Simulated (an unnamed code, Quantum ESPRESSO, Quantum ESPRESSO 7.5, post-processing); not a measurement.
**Thickness dependence of honeycomb InAs**

Wanted: polarisability and band edges of honeycomb InAs, layer by layer.

Program: Quantum ESPRESSO 7.5. Level of theory: plane-wave DFT, PBE, SG15 norm-conserving pseudopotentials (geometry by the unnamed code with PAW datasets; geometry under PBE and PBE-D3(BJ)). Results are calculated unless marked as measured.

Most raw output is cut from this account.

**1. Set-up**

The cell holds 2 atoms: 1 As and 1 In. Its edges and angles: a = 4.360 Å, b = 4.360 Å, c = 17.660 Å, α = 90.0°, β = 90.0°, γ = 120.0°. It derives from InAs. Vacuum lies along c.

This sheet is a model structure: its symmetry is held, and its stability is not tested here.

**2. Relaxation with the unnamed code, 1 layer**

The geometry comes first, from a plane-wave PAW code, so that the later runs on this slab share one structure.

input.yaml reads:

```yaml
crystal:
  lattice:
    - [4.36, 0.0, 0.0]
    - [-2.18, 3.7758707605, 0.0]
    - [0.0, 0.0, 17.66]
  atoms:
    - { symbol: As, position: [0.6666666667, 0.3333333333, 0.4813137033] }
    - { symbol: In, position: [0.3333333333, 0.6666666667, 0.5186862967] }
kpoints:
  mp_grid: { grid: [6, 6, 1] }
hamiltonian:
  xc: pbe
scf:
  occupations: { method: fermi_dirac, width: 0.05 }
  convergence: { dr2_threshold: 1.0e-08 }
efield:
  axis: 3
  dipole_correction: true
  ramp_position: 0.97
  ramp_width: 0.04
relax:
  f_tol: 0.01
  cell: { fix: [c, alpha, beta] }
output:
  write_potential: true
  write_density: true
  volumetric_format: npy
```

On the command line:

```
> dft run input.yaml --threads 4 --pin off --max-ram 8192MiB --backend cpu --events-out ev --progress --plain --runs-dir out
```

It took 2.5 s on 4 threads of Arm Neoverse V1, shared host; peak memory 0.49 GiB; 8.4 s of CPU time.

Little changed from the start: no atom moved by 0.005 Å and no cell edge by 0.1 %.

Read from the output:

| Item | Value |
| --- | --- |
| free energy | -10453.6539 eV |
| Fermi energy | -2.251 eV |
| gap by band count | 0.7989 eV |
| symmetry operations | 6 |
| dipole along the normal | 0.08420 e·Å |
| vacuum level at the upper face over a Fermi level inside the gap | 4.135 eV |
| vacuum level at the lower face over a Fermi level inside the gap | 5.060 eV |

**3. Self-consistent run, 1 layer: no field**

The zero-field run is the reference. tefield and dipfield are on already, so that all runs share k-points and boundary.

Level of this step: plane-wave DFT, PBE, SG15 norm-conserving pseudopotentials (Quantum ESPRESSO 7.5).

n1.f0.in reads:

```
&control
  prefix = 'n1.f0'
  outdir = './out'
  pseudo_dir = './pseudo'
  calculation = 'scf'
  tprnfor = .true.
  tefield = .true.
  dipfield = .true.
/
&system
  ibrav = 0
  nat = 2
  ntyp = 2
  ecutwfc = 60
  ecutrho = 240
  occupations = 'smearing'
  smearing = 'fd'
  degauss = 0.004
  edir = 3
  emaxpos = 0.97
  eopreg = 0.04
  eamp = 0.0
  nbnd = 13
/
&electrons
  conv_thr = 1e-09
  mixing_beta = 0.4
  electron_maxstep = 120
  mixing_mode = 'plain'
/
ATOMIC_SPECIES
  As  74.9216  As_ONCV_PBE-1.2.upf
  In  114.8180  In_ONCV_PBE-1.2.upf
CELL_PARAMETERS angstrom
  4.35999999999991 0.00000000000000 0.00000000000000
  -2.17999999999996 3.77587076050008 0.00000000000000
  0.00000000000000 0.00000000000000 17.66000000000000
ATOMIC_POSITIONS crystal
  As  0.666666666667 0.333333333333 0.481313703300
  In  0.333333333333 0.666666666667 0.518686296700
K_POINTS automatic
  6 6 1 0 0 0
```

On the command line:

```
> OMP_NUM_THREADS=1 mpirun -n 4 pw.x -nk 2 -in n1.f0.in > n1.f0.out
```

Numbers from this step:

```
free energy                          : -1595.1878 eV
Fermi energy                         : -2.376 eV
dipole along the normal              : 0.08392 e·Å
valence top, on the run's zero       : -2.812 eV
conduction bottom, on the run's zero : -2.016 eV
gap by band count                    : 0.7963 eV
```

The run needed 10 iterations to bring the estimated error under 1e-09 Ry; the largest force on any atom, held or free, is 0.04 eV/Å.

**4. Potential by pp.x, 1 layer**

plot_num = 11 writes the bare and Hartree potential. It leaves out exchange and correlation, which fade slowly, so it flattens close to the surface.

n1.f0.pot.in reads:

```
&inputpp
  prefix = 'n1.f0'
  outdir = './out'
  filplot = 'n1.f0.pot.dat'
  plot_num = 11
/
```

On the command line:

```
> OMP_NUM_THREADS=1 mpirun -n 4 pp.x -in n1.f0.pot.in > n1.f0.pot.out
```

Read from the output:

- slope of the potential above: 7.60e-5 eV/Å
- upper vacuum line continued to the top atoms, over the valence top: 4.570 eV
- slope of the potential below: -2.50e-5 eV/Å
- lower vacuum line continued to the bottom atoms, over the valence top: 5.492 eV
- vacuum level at the upper face over the valence top of the mesh: 4.570 eV
- vacuum level at the lower face over the valence top of the mesh: 5.492 eV

Electrostatic potential energy of an electron, with the sawtooth; zero at the highest filled level of the SCF mesh. Potential energy, planar mean against z:

| z (Å) | potential energy, planar mean (eV) |
| --- | --- |
| 0.0 | 5.26 |
| 0.5 | 5.49 |
| 1.0 | 5.49 |
| 1.5 | 5.49 |
| 2.0 | 5.49 |
| 2.5 | 5.49 |
| 3.0 | 5.49 |
| 3.5 | 5.49 |
| 4.0 | 5.49 |
| 4.5 | 5.49 |
| 5.0 | 5.49 |
| 5.5 | 5.48 |
| 6.0 | 5.45 |
| 6.5 | 5.34 |
| 7.0 | 4.90 |
| 7.5 | 3.25 |
| 8.0 | -2.73 |
| 8.5 | -11.7 |
| 9.0 | -13.6 |
| 9.5 | -6.42 |
| 10.0 | 1.15 |
| 10.5 | 3.61 |
| 11.0 | 4.29 |
| 11.5 | 4.49 |
| 12.0 | 4.55 |
| 12.5 | 4.56 |
| 13.0 | 4.57 |
| 13.5 | 4.57 |
| 14.0 | 4.57 |
| 14.5 | 4.57 |
| 15.0 | 4.57 |
| 15.5 | 4.57 |
| 16.0 | 4.57 |
| 16.5 | 4.57 |
| 17.0 | 4.57 |
| 17.5 | 5.05 |

**5. Self-consistent run, 1 layer: field 0.1 V/Å**

eamp is the field in Hartree atomic units (1 a.u. = 51.42 V/Å). With dipfield on, it is the field in the vacuum beside an isolated sheet. The run starts from the density of the one before.

n1.f1.in, as its differences from the input of step 3:

```diff
@@ -1,3 +1,3 @@
 &control
-  prefix = 'n1.f0'
+  prefix = 'n1.f1'
   outdir = './out'
@@ -21,3 +21,3 @@
   eopreg = 0.04
-  eamp = 0.0
+  eamp = 0.00194469
   nbnd = 13
@@ -29,2 +29,3 @@
   mixing_mode = 'plain'
+  startingpot = 'file'
 /
```

On the command line:

```
> cp -r out/n1.f0.save out/n1.f1.save
> OMP_NUM_THREADS=1 mpirun -n 4 pw.x -nk 2 -in n1.f1.in > n1.f1.out
```

This step gave:

```
free energy                          : -1595.1977 eV
Fermi energy                         : -2.363 eV
dipole along the normal              : 0.1146 e·Å
valence top, on the run's zero       : -2.795 eV
conduction bottom, on the run's zero : -2.007 eV
gap by band count                    : 0.7874 eV
```

**6. Potential by pp.x, 1 layer**

n1.f1.pot.in reads:

```
&inputpp
  prefix = 'n1.f1'
  outdir = './out'
  filplot = 'n1.f1.pot.dat'
  plot_num = 11
/
```

On the command line:

```
> OMP_NUM_THREADS=1 mpirun -n 4 pp.x -in n1.f1.pot.in > n1.f1.pot.out
```

Numbers from this step:

```
slope of the potential above                                          : 0.1001 eV/Å
upper vacuum line continued to the top atoms, over the valence top    : 4.430 eV
slope of the potential below                                          : 0.09997 eV/Å
lower vacuum line continued to the bottom atoms, over the valence top : 5.624 eV
```

The slope in the vacuum is 0.100 eV/Å for an applied 0.10 V/Å, as it should be.

**7. Band structure, 1 layer: no field**

The density is frozen and the levels are solved along a path.

n1.f0.bands.in, as its differences from the input of step 5:

```diff
@@ -1,7 +1,6 @@
 &control
-  prefix = 'n1.f1'
+  prefix = 'n1.f0.bands'
   outdir = './out'
   pseudo_dir = './pseudo'
-  calculation = 'scf'
-  tprnfor = .true.
+  calculation = 'bands'
   tefield = .true.
@@ -21,3 +20,3 @@
   eopreg = 0.04
-  eamp = 0.00194469
+  eamp = 0.0
   nbnd = 13
@@ -25,7 +24,6 @@
 &electrons
-  conv_thr = 1e-09
+  conv_thr = 1e-07
   mixing_beta = 0.4
   electron_maxstep = 120
-  mixing_mode = 'plain'
-  startingpot = 'file'
+  mixing_mode = 'local-TF'
 /
@@ -41,3 +39,7 @@
   In  0.333333333333 0.666666666667 0.518686296700
-K_POINTS automatic
-  6 6 1 0 0 0
+K_POINTS crystal_b
+4
+  0.0000000000 0.0000000000 0.0000000000 12
+  0.5000000000 0.0000000000 0.0000000000 12
+  0.3333333333 0.3333333333 0.0000000000 12
+  0.0000000000 0.0000000000 0.0000000000 1
```

On the command line:

```
> cp -r out/n1.f0.save out/n1.f0.bands.save
> cp out/n1.f0.xml out/n1.f0.bands.xml
> OMP_NUM_THREADS=1 mpirun -n 4 pw.x -nk 4 -in n1.f0.bands.in > n1.f0.bands.out
```

Numbers from this step:

* dipole along the normal: 0.08392 e·Å
* valence top, on the run's zero: -2.812 eV
* conduction bottom, on the run's zero: -2.016 eV
* gap by band count: 0.7963 eV

Band numbers count within the set of bands kept for display. Electronic bands along the path, in eV, zero at the highest filled level of the SCF mesh; v1 is the highest filled band, c1 the lowest empty one:

| point | v3 | v2 | v1 | c1 | c2 | c3 | c4 |
| --- | --- | --- | --- | --- | --- | --- | --- |
| Γ | -2.23 | 0.00 | 0.00 | 0.80 | 3.24 | 4.88 | 4.97 |
| halfway | -3.43 | -1.07 | -0.69 | 2.24 | 3.30 | 4.91 | 5.51 |
| M | -4.96 | -1.21 | -0.41 | 1.74 | 2.73 | 5.80 | 6.63 |
| halfway | -4.94 | -1.99 | -0.19 | 1.87 | 3.86 | 5.69 | 6.38 |
| K | -4.97 | -2.51 | 0.00 | 1.82 | 5.12 | 5.66 | 6.21 |
| halfway | -3.73 | -1.20 | -0.92 | 2.52 | 3.92 | 4.51 | 5.45 |
| Γ | -2.23 | 0.00 | 0.00 | 0.80 | 3.24 | 4.88 | 4.97 |

Along this path the valence top lies at K and the conduction bottom at Γ. The valence levels at K and Γ lie only 0.00 eV apart, so strain, functional or spin-orbit coupling can change their order.

**8. Polarisability from the dipole between 0 and 0.1 V/A, 1 layer**

Numbers from this step:

```
change of slope in the vacuum : 0.09998 eV/Å
polarisability a cell         : 4.423 Å³
sheet polarisability 4πα/A    : 3.376 Å
```

The change of the potential energy, second field less first by z:

| z (Å) | change of the potential energy, second field less first (eV) |
| --- | --- |
| 0.0 | -0.363 |
| 0.5 | -0.670 |
| 1.0 | -0.620 |
| 1.5 | -0.570 |
| 2.0 | -0.520 |
| 2.5 | -0.470 |
| 3.0 | -0.420 |
| 3.5 | -0.370 |
| 4.0 | -0.320 |
| 4.5 | -0.270 |
| 5.0 | -0.220 |
| 5.5 | -0.171 |
| 6.0 | -0.123 |
| 6.5 | -0.0780 |
| 7.0 | -0.0401 |
| 7.5 | -0.0150 |
| 8.0 | -0.00492 |
| 8.5 | -0.00198 |
| 9.0 | 8.9e-4 |
| 9.5 | 0.00211 |
| 10.0 | 0.00635 |
| 10.5 | 0.0238 |
| 11.0 | 0.0562 |
| 11.5 | 0.0980 |
| 12.0 | 0.145 |
| 12.5 | 0.193 |
| 13.0 | 0.243 |
| 13.5 | 0.293 |
| 14.0 | 0.342 |
| 14.5 | 0.392 |
| 15.0 | 0.442 |
| 15.5 | 0.492 |
| 16.0 | 0.542 |
| 16.5 | 0.592 |
| 17.0 | 0.642 |
| 17.5 | -0.0552 |

**9. Geometry from the unnamed code, 2 layers**

Level of this step: plane-wave DFT, PBE-D3(BJ), unnamed-code PAW (unnamed code).

System of this step: honeycomb InAs, 2 layers, AA' stacking. The cell holds 4 atoms: 2 As and 2 In. Its edges and angles: a = 4.360 Å, b = 4.360 Å, c = 21.620 Å, α = 90.0°, β = 90.0°, γ = 120.0°. It derives from InAs. Vacuum lies along c.

input.yaml, the sections that differ from step 2:

```yaml
crystal:
  lattice:
    - [4.36, 0.0, 0.0]
    - [-2.18, 3.7758707605, 0.0]
    - [0.0, 0.0, 21.62]
  atoms:
    - { symbol: As, position: [0.6666666667, 0.3333333333, 0.3931544866] }
    - { symbol: In, position: [0.3333333333, 0.6666666667, 0.4236817761] }
    - { symbol: As, position: [0.3333333333, 0.6666666667, 0.5763182239] }
    - { symbol: In, position: [0.6666666667, 0.3333333333, 0.6068455134] }
hamiltonian:
  xc: pbe
  dispersion: d3bj
# kpoints, scf, efield, relax, output: as in step 2
```

On the command line:

```
> dft run input.yaml --threads 4 --pin off --max-ram 8192MiB --backend cpu --events-out ev --progress --plain --runs-dir out
```

Run time: 35 s. Hardware: 4 threads; peak memory 0.63 GiB; 2.2 min of CPU time.

The steps of the relaxation:

| step | energy less that of the first step (eV) | largest force component (eV/Å) | pressure (GPa) | volume (Å³) |
| --- | --- | --- | --- | --- |
| 1 | 0.0000 | 0.3587 | -0.19 | 355.93 |
| 2 | -0.0796 | 0.1511 | -0.01 | 354.09 |
| 3 | -0.0724 | 0.4602 | 0.29 | 358.34 |
| 4 | -0.0955 | 0.1170 | -0.01 | 358.32 |
| 5 | -0.1053 | 0.0484 | -0.02 | 361.81 |
| 6 | -0.1133 | 0.1015 | 0.00 | 365.80 |
| 7 | -0.1470 | 0.2792 | -0.02 | 371.05 |
| 8 | -0.2607 | 0.5720 | -0.07 | 375.57 |
| 9 | -0.4303 | 0.6532 | -0.14 | 377.85 |
| 10 | -0.5642 | 0.3790 | -0.14 | 377.80 |
| 11 | -0.6681 | 0.3256 | -0.56 | 367.95 |
| 12 | -0.7043 | 0.0999 | 0.34 | 348.01 |
| 13 | -0.7120 | 0.0876 | -0.08 | 355.33 |
| 14 | -0.7128 | 0.0407 | 0.02 | 354.82 |
| 15 | -0.7130 | 0.0023 | 0.00 | 354.45 |
| 16* | -0.7130 | 0.0024 | 0.00 | 354.45 |

Relaxation steps marked * repeat the geometry before them on a plane-wave basis chosen anew for their cell, so energy and pressure can jump there. Relaxation step 3 was tried and not accepted.

Forces are held to the 6 operations that the run works with; a distortion that breaks them can't arise in this run.

| cell as run | before | after | change |
| --- | --- | --- | --- |
| a (Å) | 4.360 | 4.351 | -0.2 % |
| b (Å) | 4.360 | 4.351 | -0.2 % |

The atoms that moved most (Å, along periodic axes as changes of fractional coordinates times the final cell, across vacuum about the mean position):

| atom | dx | dy | dz | length |
| --- | --- | --- | --- | --- |
| In4 | 0.000 | 0.000 | -1.263 | 1.263 |
| In2 | 0.000 | 0.000 | 0.603 | 0.603 |
| As1 | 0.000 | 0.000 | 0.371 | 0.371 |
| As3 | 0.000 | 0.000 | 0.289 | 0.289 |

The relaxed structure:

```xyz
4
Lattice="4.3509 0.0000 0.0000 -2.1755 3.7680 0.0000 0.0000 0.0000 21.6200" Properties=species:S:1:pos:R:3
As    2.1755    1.2560    8.8710
In    0.0000    2.5120    9.7628
As    0.0000    2.5120   12.7491
In    2.1755    1.2560   11.8571
```

Read from the output:

- free energy: -20908.9653 eV
- energy at zero smearing: -20908.9631 eV
- smearing term TS: 0.004326 eV
- Fermi energy: -1.108 eV
- work function of the upper face: 5.109 eV
- work function of the lower face: 5.109 eV
- dipole along the normal: -1.62e-5 e·Å

**10. Self-consistent run, 2 layers: no field**

Level of this step: plane-wave DFT, PBE, SG15 norm-conserving pseudopotentials (Quantum ESPRESSO 7.5).

n2.f0.in reads:

```
&control
  prefix = 'n2.f0'
  outdir = './out'
  pseudo_dir = './pseudo'
  calculation = 'scf'
  tprnfor = .true.
  tefield = .true.
  dipfield = .true.
/
&system
  ibrav = 0
  nat = 4
  ntyp = 2
  ecutwfc = 60
  ecutrho = 240
  occupations = 'smearing'
  smearing = 'fd'
  degauss = 0.004
  edir = 3
  emaxpos = 0.97
  eopreg = 0.04
  eamp = 0.0
  nbnd = 22
/
&electrons
  conv_thr = 1e-09
  mixing_beta = 0.4
  electron_maxstep = 120
  mixing_mode = 'plain'
/
ATOMIC_SPECIES
  As  74.9216  As_ONCV_PBE-1.2.upf
  In  114.8180  In_ONCV_PBE-1.2.upf
CELL_PARAMETERS angstrom
  4.35092392774038 0.00000000000000 -0.00000000000000
  -2.17546196387019 3.76801065135674 0.00000000000000
  -0.00000000000000 0.00000000000000 21.62000000000000
ATOMIC_POSITIONS crystal
  As  0.666666666667 0.333333333333 0.410312775618
  In  0.333333333333 0.666666666667 0.451563590260
  As  0.333333333333 0.666666666667 0.589690681314
  In  0.666666666667 0.333333333333 0.548432952807
K_POINTS automatic
  6 6 1 0 0 0
```

On the command line:

```
> OMP_NUM_THREADS=1 mpirun -n 4 pw.x -nk 2 -in n2.f0.in > n2.f0.out
```

This step gave:

```
free energy                          : -3191.1559 eV
energy at zero smearing              : -3191.1535 eV
Fermi energy                         : -1.310 eV
dipole along the normal              : -2.08e-5 e·Å
valence top, on the run's zero       : -1.314 eV
conduction bottom, on the run's zero : -1.314 eV
gap by band count                    : 8.18e-8 eV
```

By band count these two levels touch or overlap: there is no gap, and they are no band edges.

**11. Potential by pp.x, 2 layers**

n2.f0.pot.in reads:

```
&inputpp
  prefix = 'n2.f0'
  outdir = './out'
  filplot = 'n2.f0.pot.dat'
  plot_num = 11
/
```

On the command line:

```
> OMP_NUM_THREADS=1 mpirun -n 4 pp.x -in n2.f0.pot.in > n2.f0.pot.out
```

Read from the output:

* work function of the upper face: 5.102 eV
* slope of the potential above: 3.95e-5 eV/Å
* upper vacuum line continued to the top atoms, over the Fermi level: 5.102 eV
* work function of the lower face: 5.102 eV
* slope of the potential below: -3.19e-5 eV/Å
* lower vacuum line continued to the bottom atoms, over the Fermi level: 5.102 eV

**12. Ground state, 2 layers: field 0.1 V/Å**

n2.f1.in, as its differences from the input of step 10:

```diff
@@ -1,3 +1,3 @@
 &control
-  prefix = 'n2.f0'
+  prefix = 'n2.f1'
   outdir = './out'
@@ -21,3 +21,3 @@
   eopreg = 0.04
-  eamp = 0.0
+  eamp = 0.00194469
   nbnd = 22
@@ -29,2 +29,3 @@
   mixing_mode = 'plain'
+  startingpot = 'file'
 /
```

On the command line:

```
> cp -r out/n2.f0.save out/n2.f1.save
> OMP_NUM_THREADS=1 mpirun -n 4 pw.x -nk 2 -in n2.f1.in > n2.f1.out
```

Numbers from this step:

| Quantity | Value |
| --- | --- |
| free energy | -3191.1587 eV |
| energy at zero smearing | -3191.1563 eV |
| Fermi energy | -1.295 eV |
| dipole along the normal | 0.05644 e·Å |
| valence top, on the run's zero | -1.299 eV |
| conduction bottom, on the run's zero | -1.299 eV |
| gap by band count | 1.17e-7 eV |

By band count these two levels touch or overlap: there is no gap, and they are no band edges.

**13. Electrostatic potential, 2 layers**

n2.f1.pot.in reads:

```
&inputpp
  prefix = 'n2.f1'
  outdir = './out'
  filplot = 'n2.f1.pot.dat'
  plot_num = 11
/
```

On the command line:

```
> OMP_NUM_THREADS=1 mpirun -n 4 pp.x -in n2.f1.pot.in > n2.f1.pot.out
```

Numbers from this step:

| Property | Result |
| --- | --- |
| slope of the potential above | 0.1000 eV/Å |
| upper vacuum line continued to the top atoms, over the Fermi level | 4.985 eV |
| slope of the potential below | 0.09996 eV/Å |
| lower vacuum line continued to the bottom atoms, over the Fermi level | 5.221 eV |

The slope in the vacuum is 0.100 eV/Å for an applied 0.10 V/Å, as it should be.

**14. Bands along a path, 2 layers: no field**

n2.f0.bands.in, as its differences from the input of step 12:

```diff
@@ -1,7 +1,6 @@
 &control
-  prefix = 'n2.f1'
+  prefix = 'n2.f0.bands'
   outdir = './out'
   pseudo_dir = './pseudo'
-  calculation = 'scf'
-  tprnfor = .true.
+  calculation = 'bands'
   tefield = .true.
@@ -21,3 +20,3 @@
   eopreg = 0.04
-  eamp = 0.00194469
+  eamp = 0.0
   nbnd = 22
@@ -25,7 +24,6 @@
 &electrons
-  conv_thr = 1e-09
+  conv_thr = 1e-07
   mixing_beta = 0.4
   electron_maxstep = 120
-  mixing_mode = 'plain'
-  startingpot = 'file'
+  mixing_mode = 'local-TF'
 /
@@ -43,3 +41,7 @@
   In  0.666666666667 0.333333333333 0.548432952807
-K_POINTS automatic
-  6 6 1 0 0 0
+K_POINTS crystal_b
+4
+  0.0000000000 0.0000000000 0.0000000000 12
+  0.5000000000 0.0000000000 0.0000000000 12
+  0.3333333333 0.3333333333 0.0000000000 12
+  0.0000000000 0.0000000000 0.0000000000 1
```

On the command line:

```
> cp -r out/n2.f0.save out/n2.f0.bands.save
> cp out/n2.f0.xml out/n2.f0.bands.xml
> OMP_NUM_THREADS=1 mpirun -n 4 pw.x -nk 4 -in n2.f0.bands.in > n2.f0.bands.out
```

This step gave:

| Quantity | Value |
| --- | --- |
| dipole along the normal | -2.08e-5 e·Å |
| valence top, on the run's zero | -1.314 eV |
| conduction bottom, on the run's zero | -1.314 eV |
| gap by band count | 3.79e-8 eV |

Band numbers count within the set of bands kept for display. Electronic bands along the path, in eV, zero at the Fermi level; # counts the bands kept:

| point | #3 | #4 | #5 | #6 | #7 | #8 | #9 | #10 |
| --- | --- | --- | --- | --- | --- | --- | --- | --- |
| Γ | -0.76 | -0.75 | -0.22 | 0.00 | 0.00 | 1.00 | 3.61 | 4.18 |
| halfway | -2.12 | -1.53 | -0.56 | -0.55 | 1.49 | 2.30 | 2.99 | 4.17 |
| M | -2.25 | -2.08 | -0.99 | -0.97 | 1.18 | 2.24 | 2.45 | 3.78 |
| halfway | -2.93 | -2.12 | -1.55 | -1.07 | 2.32 | 2.69 | 2.85 | 4.29 |
| K | -3.53 | -2.21 | -1.45 | -1.45 | 2.71 | 2.71 | 3.41 | 5.28 |
| halfway | -2.25 | -2.01 | -1.06 | -0.52 | 2.17 | 2.85 | 3.28 | 3.60 |
| Γ | -0.76 | -0.75 | -0.22 | 0.00 | 0.00 | 1.00 | 3.61 | 4.18 |

By band count these two levels touch or overlap: there is no gap, and they are no band edges.

**15. Polarisability from the dipole between 0 and 0.1 V/A, 2 layers**

Read from the output:

* change of slope in the vacuum: 0.09999 eV/Å
* polarisability a cell: 8.131 Å³
* sheet polarisability 4πα/A: 6.232 Å

Table of change of the potential energy, second field less first by z:

z (Å), change of the potential energy, second field less first (eV) and a bar from the least value:
```
        0     -0.384 #######
        1     -0.668 
        2     -0.568 ##
        3     -0.468 #####
        4     -0.368 #######
        5     -0.268 #########
        6     -0.170 ###########
        7     -0.078 ##############
        8     -0.017 ###############
        9     -0.004 ###############
       10     -0.003 ###############
       11      0.001 ###############
       12      0.003 ###############
       13      0.006 ###############
       14      0.035 ################
       15      0.113 ##################
       16      0.209 ####################
       17      0.309 ######################
       18      0.408 #########################
       19      0.508 ###########################
       20      0.608 #############################
       21      0.640 ##############################
```

(Continued in part 2 of 2.)

[Logs are printed without paths, hosts, clocks, repeated set-up lines and the standing remarks that a program may print on its own settings, such as how far it seeks lower states.]

[Hosts, paths, dates, database ids (printed as entryN), source tags and the programs' standing remarks are cut or masked in the printed files.]

[Maps of the electrostatic potential energy from the unnamed code leave out the sawtooth potential of an applied field or a dipole correction, so their vacuum need not be flat; planar profiles and work functions include it.]
